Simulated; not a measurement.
**CaAgPd in the AlB2 type: lattice stability ahead of a resistivity run**

Question: is the lattice of CaAgPd in the AlB2 type stable, and if so, what are its coupling constant and resistivity?

Calculated with an electronic-structure code; DFT PBEsol, scalar-relativistic, plane waves, PAW; PAW set soft_1.

The structure was built from a prototype and need not be the compound's stable phase.

**1. Set-up**

Symmetry: P-6m2, No. 187, hexagonal system. Conventional cell: a = 4.358 Å, b = 4.358 Å, c = 4.576 Å, α = 90.00°, β = 90.00°, γ = 120.00°. Nearest to Ca lie 6 Ag at 3.40 Å and 6 Pd at 3.40 Å. Nearest to Ag lie 3 Pd at 2.52 Å and 6 Ca at 3.40 Å. Nearest to Pd lie 3 Ag at 2.52 Å and 6 Ca at 3.40 Å. Farther neighbours are not listed.

**2. Relaxation**

The structure is brought to rest under this functional.

The input, input.yaml:

```yaml
crystal:
  lattice:
    - [4.35786, 0.0, 0.0]
    - [-2.17893, 3.77402, 0.0]
    - [0.0, 0.0, 4.57575]
  atoms:
    - { symbol: Ca, position: [0.0, 0.0, 0.0] }
    - { symbol: Ag, position: [0.33333333, 0.66666667, 0.5] }
    - { symbol: Pd, position: [0.66666667, 0.33333333, 0.5] }
kpoints:
  mp_grid: { grid: [9, 9, 6] }
hamiltonian:
  xc: pbesol
  pseudopotentials: { kind: paw, paw: { folder: soft_1 }, xc_functional: pbe }
scf:
  occupations: { method: gaussian, width: 0.1 }
output:
  forces: true
  stress: true
  eigenvalues: true
relax:
  adjacent_minimum: "off"
  f_tol: 0.005
  max_steps: 80
  cell: { stress_tol: 0.05 }
```

Command:

```bash
dft run input.yaml --threads 4 --pin off --max-ram 12288MiB --backend cpu --events-out ev --progress --plain --runs-dir out
```

Numbers of over 12 decimals in the logs are rounded to 6 here.

Log:

```text
Engine: dft, x86_64-unknown-linux-gnu
Pseudopotentials: kind: paw
Pseudopotential: Ca, paw, valence charge 10, recommended cutoff 420 eV (normal), soft_1/Ca.paw
Pseudopotential: Ag, paw, valence charge 19, recommended cutoff 420 eV (normal), soft_1/Ag.paw
Pseudopotential: Pd, paw, valence charge 18, recommended cutoff 420 eV (normal), soft_1/Pd.paw
Functional definition: PBEsol
  exchange = pbesol_x
  correlation = pbesol_c
Crystal: 3 atoms, lattice volume = 75.256 Å³
Basis set: ecut = 420 eV, 1509 PW (Γ), exchange–correlation on 60×60×64 points (8 copies of the dense FFT grid, shifted against one another)
Bands: 29, of which v1, the nominal top of the filled ones, is band 24 counted from 1 (23 counted from 0)
Symmetry: 12 space group operations
Space group: P-6m2 (ITA 187), of the structure as read, at distance tolerance 4.2e-5 Å
k-points: 48 of 486 (time reversal used)
Non-local potential: Ca, projectors of the file, l = 0: 3, l = 1: 2, l = 2: 2
Non-local potential: Ag, projectors of the file, l = 0: 3, l = 1: 2, l = 2: 2, l = 3: 1
Non-local potential: Pd, projectors of the file, l = 0: 2, l = 1: 2, l = 2: 2, l = 3: 1
PAW form: soft (Blöchl's): semilocal exchange-correlation on the pseudo side does not see the compensation charge
PAW frozen core: Ca, regenerated for the run's functional, and the local potential with it (the file was generated under x = pbe(κ = 0.804, μ = 0.219515), c = pbe(β = 0.066725))
PAW frozen core: Ag, regenerated for the run's functional, and the local potential with it (the file was generated under x = pbe(κ = 0.804, μ = 0.219515), c = pbe(β = 0.066725))
PAW frozen core: Pd, regenerated for the run's functional, and the local potential with it (the file was generated under x = pbe(κ = 0.804, μ = 0.219515), c = pbe(β = 0.066725))
PAW one-centre angular grid: Ca, 110 points (default); XC on 64 Gauss nodes
PAW one-centre angular grid: Ag, 590 points (default); XC on 64 Gauss nodes
PAW one-centre angular grid: Pd, 590 points (default); XC on 64 Gauss nodes
Initial density: superposition of atomic densities (chi_scale 0.1, normalization cell, long waves kept (reshape's long-wave potential 0.00 eV rms))
Initial wavefunctions: pseudopotential atomic-orbital guess
Functional: x = pbesol(κ = 0.804, μ = 0.123457), c = pbesol(β = 0.046)
SCF iter   1: F=—  HF=-16240.492666 eV  |F-HF|=—  |Δ(HF+E_count)|=         —  Δρ=4.68e-1  dr2=3.71e2  ethr=3.10e-3  ⟨swp⟩=7.8  Hψ=6995  notcnv=0
preconditioner: auto → Kerker (q_TF=auto, 2.522 Å⁻¹)  [metal: Δε(μ)=0.005 eV  Ē_g=3.843 eV  σ=0.100 eV  W_gap=0.03  n_scr=20 (ndim 8)  ℏωp=20.5 eV  f_vac=0.000  D(μ)=9.73/eV (n_scr^D=144)]
SCF iter   2: F=—  HF=-16226.570181 eV  |F-HF|=—  |Δ(HF+E_count)|=    1.39e1  Δρ=1.06e-1  dr2=1.19e1  ethr=3.10e-3  ⟨swp⟩=4.7  Hψ=3532  notcnv=0  defer=5
SCF iter   3: F=—  HF=-16224.154312 eV  |F-HF|=—  |Δ(HF+E_count)|=    2.42e0  Δρ=5.07e-2  dr2=3.08e0  ethr=3.10e-3  ⟨swp⟩=3.0  Hψ=2890  notcnv=0  defer=46
SCF iter   4: F=—  HF=-16223.312877 eV  |F-HF|=—  |Δ(HF+E_count)|=   8.41e-1  Δρ=1.35e-2  dr2=2.58e-1  ethr=3.10e-3  ⟨swp⟩=3.5  Hψ=2634  notcnv=0  defer=49
SCF iter   5: F=—  HF=-16223.266625 eV  |F-HF|=—  |Δ(HF+E_count)|=   4.63e-2  Δρ=3.89e-3  dr2=1.16e-2  ethr=5.49e-4  ⟨swp⟩=2.6  Hψ=2392  notcnv=0  defer=55
SCF iter   6: F=—  HF=-16223.265162 eV  |F-HF|=—  |Δ(HF+E_count)|=   1.46e-3  Δρ=1.51e-3  dr2=3.72e-3  ethr=2.47e-5  ⟨swp⟩=2.2  Hψ=2332  notcnv=0  defer=56
SCF iter   7: F=—  HF=-16223.264824 eV  |F-HF|=—  |Δ(HF+E_count)|=   3.38e-4  Δρ=9.45e-4  dr2=1.68e-3  ethr=7.91e-6  ⟨swp⟩=2.3  Hψ=1908  notcnv=0  defer=56
SCF iter   8: F=—  HF=-16223.264637 eV  |F-HF|=—  |Δ(HF+E_count)|=   1.87e-4  Δρ=5.90e-4  dr2=7.21e-4  ethr=3.57e-6  ⟨swp⟩=1.0  Hψ=1346  notcnv=0  defer=56
SCF iter   9: F=—  HF=-16223.264535 eV  |F-HF|=—  |Δ(HF+E_count)|=   1.02e-4  Δρ=3.19e-4  dr2=2.16e-4  ethr=1.53e-6  ⟨swp⟩=1.2  Hψ=1346  notcnv=0  defer=56
SCF iter  10: F=—  HF=-16223.264475 eV  |F-HF|=—  |Δ(HF+E_count)|=   6.01e-5  Δρ=5.47e-5  dr2=2.83e-6  ethr=4.59e-7  ⟨swp⟩=2.0  Hψ=2032  notcnv=0  defer=56
SCF iter  11: F=—  HF=-16223.264486 eV  |F-HF|=—  |Δ(HF+E_count)|=   1.13e-5  Δρ=1.80e-5  dr2=4.60e-7  ethr=6.03e-9  ⟨swp⟩=2.3  Hψ=1963  notcnv=0  defer=56
SCF iter  12: F=-16223.264486 eV  HF=-16223.264486 eV  |F-HF|=1.36e-8  |Δ(HF+E_count)|=   2.51e-8  Δρ=5.50e-6  dr2=3.76e-8  ethr=2.13e-10  ⟨swp⟩=9.9  Hψ=6702  notcnv=0
SCF 1 converged in 12 iterations: F = -16223.264486 eV  dr2 = 3.76e-8
  greatest PAW one-centre occupation: 1.001 electrons in one spin orbital (limit 2), on the Ag atom at site 1 (counted from 0), in its partial waves of l = 0
relax step   1: F+E_penalty+E_count = -16223.26448639 eV  Δ(F+E_penalty+E_count) = +0.000e0 eV  max|allowed force component| = 1.365e-16 eV/Å  Δτ_max = 0.0000 Å  P = -2.157 GPa  Ω = 75.256 Å³  (12 SCF iters, dr2 threshold 1.00e-7 eV, accepted)
Crystal: 3 atoms, lattice volume = 72.651 Å³
Basis set: ecut = 420 eV, 1461 PW (Γ), exchange–correlation on 60×60×64 points (8 copies of the dense FFT grid, shifted against one another)
Initial density: handed on by an earlier stage of this run
Initial wavefunctions: those handed on with the density
iter 1 solved again at ethr=1.87e-4 eV; its pass at ethr=3.10e-3 eV (dr2=8.78e-2 eV) is discarded
SCF iter   1: F=—  HF=-16223.467103 eV  |F-HF|=—  |Δ(HF+E_count)|=         —  Δρ=7.71e-3  dr2=8.75e-2  ethr=1.87e-4  ⟨swp⟩=1.0  Hψ=6448  notcnv=0
preconditioner: auto → Kerker (q_TF=auto, 2.537 Å⁻¹)  [metal: Δε(μ)=0.037 eV  Ē_g=9.838 eV  σ=0.100 eV  W_gap=0.21  n_scr=20 (ndim 8)  ℏωp=23.5 eV  f_vac=0.000  D(μ)=0.99/eV (n_scr^D=2)]
SCF iter   2: F=—  HF=-16223.453929 eV  |F-HF|=—  |Δ(HF+E_count)|=   1.32e-2  Δρ=3.56e-3  dr2=9.24e-3  ethr=1.86e-4  ⟨swp⟩=2.0  Hψ=1853  notcnv=0
SCF iter   3: F=—  HF=-16223.452471 eV  |F-HF|=—  |Δ(HF+E_count)|=   1.46e-3  Δρ=1.69e-3  dr2=4.47e-3  ethr=1.97e-5  ⟨swp⟩=2.0  Hψ=1622  notcnv=0
SCF iter   4: F=—  HF=-16223.451312 eV  |F-HF|=—  |Δ(HF+E_count)|=   1.16e-3  Δρ=6.15e-4  dr2=6.21e-4  ethr=9.51e-6  ⟨swp⟩=2.3  Hψ=1915  notcnv=0
SCF iter   5: F=—  HF=-16223.451162 eV  |F-HF|=—  |Δ(HF+E_count)|=   1.50e-4  Δρ=2.77e-4  dr2=8.33e-5  ethr=1.32e-6  ⟨swp⟩=2.0  Hψ=1838  notcnv=0
SCF iter   6: F=—  HF=-16223.451146 eV  |F-HF|=—  |Δ(HF+E_count)|=   1.58e-5  Δρ=7.06e-5  dr2=7.16e-6  ethr=1.77e-7  ⟨swp⟩=2.4  Hψ=1946  notcnv=0
SCF iter   7: F=—  HF=-16223.451145 eV  |F-HF|=—  |Δ(HF+E_count)|=   1.31e-6  Δρ=1.79e-5  dr2=4.78e-7  ethr=1.52e-8  ⟨swp⟩=2.0  Hψ=1832  notcnv=0
[...]
SCF iter   5: F=—  HF=-16223.595392 eV  |F-HF|=—  |Δ(HF+E_count)|=   2.70e-4  Δρ=2.69e-4  dr2=8.44e-5  ethr=2.07e-6  ⟨swp⟩=2.0  Hψ=1858  notcnv=0
SCF iter   6: F=—  HF=-16223.595372 eV  |F-HF|=—  |Δ(HF+E_count)|=   1.95e-5  Δρ=7.68e-5  dr2=5.91e-6  ethr=1.80e-7  ⟨swp⟩=2.3  Hψ=1884  notcnv=0
SCF iter   7: F=-16223.595372 eV  HF=-16223.595372 eV  |F-HF|=4.72e-8  |Δ(HF+E_count)|=   4.97e-7  Δρ=1.43e-5  dr2=2.06e-7  ethr=6.38e-10  ⟨swp⟩=4.0  Hψ=6079  notcnv=0
SCF 3 converged in 7 iterations: F = -16223.595372 eV  dr2 = 2.06e-7
relax step   3: F+E_penalty+E_count = -16223.59537185 eV  Δ(F+E_penalty+E_count) = -1.442e-1 eV  max|allowed force component| = 5.002e-17 eV/Å  Δτ_max = 0.0000 Å  P = -0.722 GPa  Ω = 69.463 Å³  energy of the carried Pulay correction = +8.300e-4 eV  (7 SCF iters, dr2 threshold 3.00e-7 eV, accepted)
[...]
relax step   4: F+E_penalty+E_count = -16223.71297087 eV  Δ(F+E_penalty+E_count) = -1.176e-1 eV  max|allowed force component| = 8.172e-17 eV/Å  Δτ_max = 0.0000 Å  P = -1.090 GPa  Ω = 67.680 Å³  energy of the carried Pulay correction = +1.041e-3 eV  (7 SCF iters, dr2 threshold 3.00e-7 eV, accepted)
[...]
relax step   5: F+E_penalty+E_count = -16223.78189850 eV  Δ(F+E_penalty+E_count) = -6.893e-2 eV  max|allowed force component| = 1.403e-16 eV/Å  Δτ_max = 0.0000 Å  P = +0.429 GPa  Ω = 64.418 Å³  energy of the carried Pulay correction = +1.600e-3 eV  (8 SCF iters, dr2 threshold 3.00e-7 eV, accepted)
[...]
relax step   6: F+E_penalty+E_count = -16223.81151165 eV  Δ(F+E_penalty+E_count) = -2.961e-2 eV  max|allowed force component| = 3.392e-17 eV/Å  Δτ_max = 0.0000 Å  P = -0.151 GPa  Ω = 63.175 Å³  energy of the carried Pulay correction = +1.739e-3 eV  (7 SCF iters, dr2 threshold 3.00e-7 eV, accepted)
[...]
relax step   7: F+E_penalty+E_count = -16223.81210793 eV  Δ(F+E_penalty+E_count) = -5.963e-4 eV  max|allowed force component| = 4.472e-17 eV/Å  Δτ_max = 0.0000 Å  P = +0.124 GPa  Ω = 62.541 Å³  energy of the carried Pulay correction = +1.849e-3 eV  (7 SCF iters, dr2 threshold 3.00e-7 eV, accepted)
[...]
relax step   8: F+E_penalty+E_count = -16223.81229284 eV  Δ(F+E_penalty+E_count) = -1.849e-4 eV  max|allowed force component| = 5.243e-17 eV/Å  Δτ_max = 0.0000 Å  P = -0.006 GPa  Ω = 62.796 Å³  energy of the carried Pulay correction = +1.804e-3 eV  (6 SCF iters, dr2 threshold 1.55e-7 eV, accepted)
Basis set: ecut = 420 eV, 1229 PW (Γ), exchange–correlation on 64×64×48 points (8 copies of the dense FFT grid, shifted against one another)
Initial wavefunctions: pseudopotential atomic-orbital guess (no wavefunctions were taken with the density)
iter 1 solved again at ethr=4.56e-6 eV; its pass at ethr=3.10e-3 eV (dr2=2.14e-3 eV) is discarded
SCF iter   1: F=—  HF=-16223.811616 eV  |F-HF|=—  |Δ(HF+E_count)|=         —  Δρ=2.35e-4  dr2=3.04e-6  ethr=4.56e-6  ⟨swp⟩=2.0  Hψ=8715  notcnv=0
eigensolver tolerance schedule: the retry pair's looser diagonalisation over-reported the residual by 704.51 of it (diagonalisation noise at an unbounded share of the residual, at the tolerance the schedule requests for it); recorded, not acted on — ethr = c·dr2/N_el stays at c = 1.0e-1
preconditioner: auto → Kerker (q_TF=auto, 2.600 Å⁻¹)  [metal: Δε(μ)=0.013 eV  Ē_g=10.250 eV  σ=0.100 eV  W_gap=0.08  n_scr=20 (ndim 8)  ℏωp=25.2 eV  f_vac=0.000  D(μ)=1.41/eV (n_scr^D=8)]
SCF iter   2: F=—  HF=-16223.811657 eV  |F-HF|=—  |Δ(HF+E_count)|=   4.13e-5  Δρ=1.21e-4  dr2=9.20e-7  ethr=6.46e-9  ⟨swp⟩=2.1  Hψ=2510  notcnv=0
SCF iter   3: F=—  HF=-16223.811663 eV  |F-HF|=—  |Δ(HF+E_count)|=   5.85e-6  Δρ=3.28e-5  dr2=1.32e-7  ethr=1.96e-9  ⟨swp⟩=2.0  Hψ=1885  notcnv=0
SCF iter   4: F=—  HF=-16223.811663 eV  |F-HF|=—  |Δ(HF+E_count)|=   3.77e-7  Δρ=5.24e-6  dr2=1.18e-8  ethr=2.80e-10  ⟨swp⟩=2.0  Hψ=2474  notcnv=0
SCF iter   5: F=—  HF=-16223.811663 eV  |F-HF|=—  |Δ(HF+E_count)|=  9.64e-11  Δρ=1.68e-6  dr2=1.66e-9  ethr=2.51e-11  ⟨swp⟩=2.2  Hψ=2034  notcnv=0
SCF iter   6: F=—  HF=-16223.811663 eV  |F-HF|=—  |Δ(HF+E_count)|=  5.77e-10  Δρ=4.68e-7  dr2=1.62e-10  ethr=3.54e-12  ⟨swp⟩=2.1  Hψ=1817  notcnv=0
SCF iter   7: F=-16223.811663 eV  HF=-16223.811663 eV  |F-HF|=2.18e-11  |Δ(HF+E_count)|=  1.82e-11  Δρ=1.41e-7  dr2=2.30e-11  ethr=1.00e-12  ⟨swp⟩=5.7  Hψ=5787  notcnv=0
SCF 9 converged in 7 iterations: F = -16223.811663 eV  dr2 = 2.30e-11
relax step   9: F+E_penalty+E_count = -16223.81166329 eV  Δ(F+E_penalty+E_count) = +6.296e-4 eV  max|allowed force component| = 3.392e-17 eV/Å  Δτ_max = 0.0000 Å  P = -0.016 GPa  Ω = 62.796 Å³  stress off target by 3.63e-2 GPa  SCF on the basis re-selected at this cell (its energy is not comparable with the rows above)  (7 SCF iters)
basis re-selected at this cell: Δ(F+E_penalty+E_count) = +6.296e-4 eV, ΔP = -0.010 GPa vs the last step (what re-selecting the basis moved, of the pressure what is left beyond the Pulay correction that the steps carried, after the strain that the cell walked since its last selection, with what the two solves' SCF thresholds leave and, on support functions, any second-order correction that the steps lacked; it is no measure of the basis error at this ecutwfc). The dense FFT grid was sized anew with the basis: this SCF ran on 32×32×24 points, the steps before it on 30×30×32, so part of this shift can come from that change (see relax.cell in the input reference). [rest of the remark cut]
SCF converged after 7 iterations
Free energy (F): -16223.811663 eV
Harris-Foulkes:  -16223.811663 eV  (|F-HF|=2.18e-11)
Internal energy: -16223.804631 eV  (E = F + TS)
E sigma→0 (E₀):  -16223.808147 eV
Entropy (-TS):   -0.007033 eV (-2.344 meV/atom)
Fermi energy:    12.388797 eV
--- Per-component energies (eV) ---
  E_band       = -682.314616
  E_kinetic    = 1174.568245
  E_local      = -5890.779025  (includes V_loc(G=0)·N_el)
  E_nonlocal   = 498.332701
  E_hartree    = 2536.333891
  E_xc         = -422.644162
  E_vxc        = -533.988040  (∫ρ·V_xc dr)
  E_paw        = -8478.582128  (= ΣΔE_a)
  E_vpaw       = -1003.116979  (= ΣTr[D̂ρ^β])
  E_aug_tail   = 0.000578  (compensation charges beyond the density's cutoff)
  E_ewald      = -5641.778790
  E_core_change = 0.744060  (= ΣΔE_core)
  E_smearing   = -0.007033  (= −TS)
  E_closure    = 0.000000  (closes the sum)
  Σ components = -16223.811663   (vs F -16223.811663, Δ=0.00e0)
--- Forces (eV/Å), atoms counted from 1 ---
  atom   1  Ca     0.00000000     0.00000000     0.00000000
  atom   2  Ag    -0.00000000     0.00000000    -0.00000000
  atom   3  Pd     0.00000000     0.00000000     0.00000000
  max |Σ_I F_I| component: 3.24e-17 eV/Å
--- Stress (GPa, compression-positive) ---
       -0.006502       0.000000      -0.000000
        0.000000      -0.006502       0.000000
       -0.000000       0.000000      -0.036280
  P = ⅓ Tr σ = -0.0164 GPa (-0.164 kbar)
--- Band table (eV; the first three rows and the last of 48) ---
  k-point 0: bands = [... 20 lower, 9.9378, 10.7026, 10.7026, 14.2319, 14.2319, 14.7757, 17.4408, 17.4408, ... 1 higher]
  k-point 1: bands = [... 20 lower, 10.1792, 10.5757, 10.5757, 14.7494, 14.7494, 14.9113, 16.9681, 16.9681, ... 1 higher]
  k-point 2: bands = [... 20 lower, 10.3655, 10.3655, 10.6898, 13.5683, 15.9559, 15.9559, 16.4067, 16.4067, ... 1 higher]
  k-point 47: bands = [... 20 lower, 10.4885, 11.2353, 11.7285, 12.4982, 13.7902, 13.8273, 13.9962, 17.4323, ... 1 higher]
--- Relaxed structure (8 steps of the walk, 8 accepted, 1 SCFs on fresh bases) ---
  F+E_penalty+E_count = -16223.81166329 eV   max|allowed force component| = 3.392e-17 eV/Å   (the final SCF, on the basis selected at the relaxed cell)
  cell:  # Å, volume = 62.7957 Å³
    - [4.570641, 0, 0]
    - [-2.285320, 3.958291, -1.3451748421196674e-17]
    - [0, -1.63093620333595e-17, 3.470922]
  atoms:
    - { symbol: Ca, position: [0, 0, 0] }
    - { symbol: Ag, position: [0.333333, 0.666667, 0.500000] }
    - { symbol: Pd, position: [0.666667, 0.333333, 0.500000] }
```

Wall time 31 s (4 threads of Intel Xeon at 2.60GHz (Ice Lake), shared host); peak memory 0.55 GiB; 1.9 min of CPU time.

The steps of the relaxation:

```
step  energy less that of the first step (eV)  largest force component (eV/Å)  pressure (GPa)  volume (Å³)
   1                                   0.0000                          0.0000           -2.16        75.26
   2                                  -0.1867                          0.0000           -1.88        72.65
   3                                  -0.3309                          0.0000           -0.72        69.46
   4                                  -0.4485                          0.0000           -1.09        67.68
   5                                  -0.5174                          0.0000            0.43        64.42
   6                                  -0.5470                          0.0000           -0.15        63.18
   7                                  -0.5476                          0.0000            0.12        62.54
   8                                  -0.5478                          0.0000           -0.01        62.80
  9*                                  -0.5472                          0.0000           -0.02        62.80
```

Relaxation steps marked * repeat the geometry before them on a plane-wave basis chosen anew for their cell, so energy and pressure can jump there.

Forces are held to the 12 operations that the run works with; a distortion that breaks them can't arise in this run.

```csv
cell as run,before,after,change
a (Å),4.358,4.571,+4.9 %
b (Å),4.358,4.571,+4.9 %
c (Å),4.576,3.471,-24.1 %
volume (Å³/atom),25.09,20.93,-16.6 %
```

Final coordinates:

```
Ca Ag Pd
1.0
     4.57064    0.00000    0.00000
    -2.28532    3.95829    0.00000
     0.00000    0.00000    3.47092
Ca Ag Pd
1 1 1
Direct
  0.00000 0.00000 0.00000
  0.33333 0.66667 0.50000
  0.66667 0.33333 0.50000
```

Numbers from this step:

```
pressure          : -0.01643 GPa
volume per atom   : 20.93 Å³/atom
metallic on mesh  : yes
gap on the k-mesh : 0 eV
```

The largest force is now zero by symmetry and the largest stress component 0.036 GPa.

**3. Relaxing cell and atoms**

The relaxation is repeated from the new cell as a check.

input.yaml, the sections that differ from step 2:

```yaml
crystal:
  lattice:
    - [4.5706408348, 0.0, 0.0]
    - [-2.2853204174, 3.9582910745, 0.0]
    - [0.0, 0.0, 3.4709218397]
  atoms:
    - { symbol: Ca, position: [0.0, 0.0, 0.0] }
    - { symbol: Ag, position: [0.3333333333, 0.6666666667, 0.5] }
    - { symbol: Pd, position: [0.6666666667, 0.3333333333, 0.5] }
kpoints:
  mp_grid: { grid: [9, 9, 8] }
# hamiltonian, scf, output, relax: as in step 2
```

Log:

```text
[the first part of the log is left out]
  E_paw        = -8478.560499  (= ΣΔE_a)
  E_vpaw       = -1003.072127  (= ΣTr[D̂ρ^β])
  E_aug_tail   = 0.000587  (compensation charges beyond the density's cutoff)
  E_ewald      = -5658.864882
  E_core_change = 0.744060  (= ΣΔE_core)
  E_smearing   = -0.004733  (= −TS)
  E_closure    = -0.000000  (closes the sum)
  Σ components = -16223.815590   (vs F -16223.815590, Δ=0.00e0)
[...]
--- Stress (GPa, compression-positive) ---
       -0.026103       0.000000       0.000000
        0.000000      -0.026103       0.000000
       -0.000000       0.000000      -0.000730
  P = ⅓ Tr σ = -0.0176 GPa (-0.176 kbar)
--- Band table (eV; the first three rows and the last of 60) ---
[...]
--- Relaxed structure (3 steps of the walk, 3 accepted, 1 SCFs on fresh bases) ---
[...]
cell:  # Å, volume = 62.4442 Å³
    - [4.581776, 0.0, 0.0]
    - [-2.290888, 3.967935, 0.0]
    - [0.0, 0.0, 3.434737]
  atoms:
    - { symbol: Ca, position: [0, 0, 0.0] }
    - { symbol: Ag, position: [0.333333, 0.666667, 0.5] }
    - { symbol: Pd, position: [0.666667, 0.333333, 0.5] }
```

Elapsed: 14 s, on 4 threads; peak memory 0.53 GiB.

Step by step:

```
step  energy less that of the first step (eV)  largest force component (eV/Å)  pressure (GPa)  volume (Å³)
   1                                   0.0000                          0.0000           -0.06        62.80
   2                                  -0.0008                          0.0000           -0.01        62.56
   3                                  -0.0010                          0.0000           -0.02        62.44
   4                                  -0.0009                          0.0000           -0.02        62.44
```

The log counts 1 steps on a newly chosen plane-wave basis, not all of them marked here; energy and pressure can jump at such steps.

```csv
"conventional cell, symmetrised",before,after,change
a (Å),4.571,4.582,+0.2 %
b (Å),4.571,4.582,+0.2 %
c (Å),3.471,3.435,-1.0 %
volume (Å³/atom),20.93,20.81,-0.6 %
```

The relaxed structure:

```cif
data_structure
_symmetry_space_group_name_H-M 'P 1'
_symmetry_Int_Tables_number 1
_cell_length_a 4.5818
_cell_length_b 4.5818
_cell_length_c 3.4347
_cell_angle_alpha 90.000
_cell_angle_beta 90.000
_cell_angle_gamma 120.000
_cell_volume 62.44
loop_
_atom_site_label
_atom_site_type_symbol
_atom_site_fract_x
_atom_site_fract_y
_atom_site_fract_z
_atom_site_occupancy
Ca1 Ca 0.00000 0.00000 0.00000 1
Ag2 Ag 0.33333 0.66667 0.50000 1
Pd3 Pd 0.66667 0.33333 0.50000 1
```

Numbers from this step:

```yaml
pressure: -0.01765 GPa
volume_per_atom: 20.81 Å³/atom
```

The largest force is now zero by symmetry and the largest stress component 0.026 GPa.

[end of part 1 of 3]

[Logs are printed without paths, hosts, clocks, repeated set-up lines and the standing remarks that a program may print on its own settings, such as how far it seeks lower states.]

[Hosts, paths, dates, database ids (printed as entryN), source tags and the programs' standing remarks are cut or masked in the printed files.]
